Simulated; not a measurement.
Computed results, one entry a study.

## Si in Al(100), 2x2: scattering by a point defect

The cell holds 48 atoms: 47 Al and 1 Si. Cell: a = 5.725 Å, b = 5.725 Å, c = 24.288 Å, α = 90.0°, β = 90.0°, γ = 90.0°. It derives from Al. Regions: lead, 24 atoms (24 Al); scattering region, 24 atoms (23 Al and 1 Si). The structure is stacked along c, and the current runs across the ab planes.

- method: plane-wave DFT, PBE, PAW files; relaxation with the lead's layers held; PAW set soft_1 (and 2 further levels or steps)
- program: unnamed code
- settings of one run: cutoff 420 eV, 4×4×1 k-mesh, Fermi-Dirac occupations, smearing width 0.1 eV, face Al(100), defect Si, site substitutional, lateral cell 2x2, PAW set soft 1
- cost: 3 runs, 8.8 min in all on 4 threads of Arm Neoverse V1, shared host (the runs of this entry)
- notes: This run has no spin polarisation although its electron count is odd. The program’s warnings: symmetry narrowed by constraints.
- share of channels that pass, rigid: 0.932
- area resistance, rigid: 0.0494 fΩ m²
- resistivity per at.% from the area resistance, times 3/4, rigid: 0.732 µΩ cm
- share of channels that pass, relaxed: 0.955
- area resistance, relaxed: 0.0318 fΩ m²
- resistivity per at.% from the area resistance, times 3/4, relaxed: 0.471 µΩ cm

The plane of defects adds 0.032 fΩ m². Scaled to one atomic per cent that is 0.63 µΩ cm as it stands and 0.47 with the factor 3/4 for isotropic scattering on a spherical Fermi surface. These are rough estimates of the dilute value, not bounds. One Si in each 2x2 cell reflects 4.5 % of the lead's channels.

[Hosts, paths, dates, database ids (printed as entryN), source tags and the programs' standing remarks are cut or masked in the printed files.]
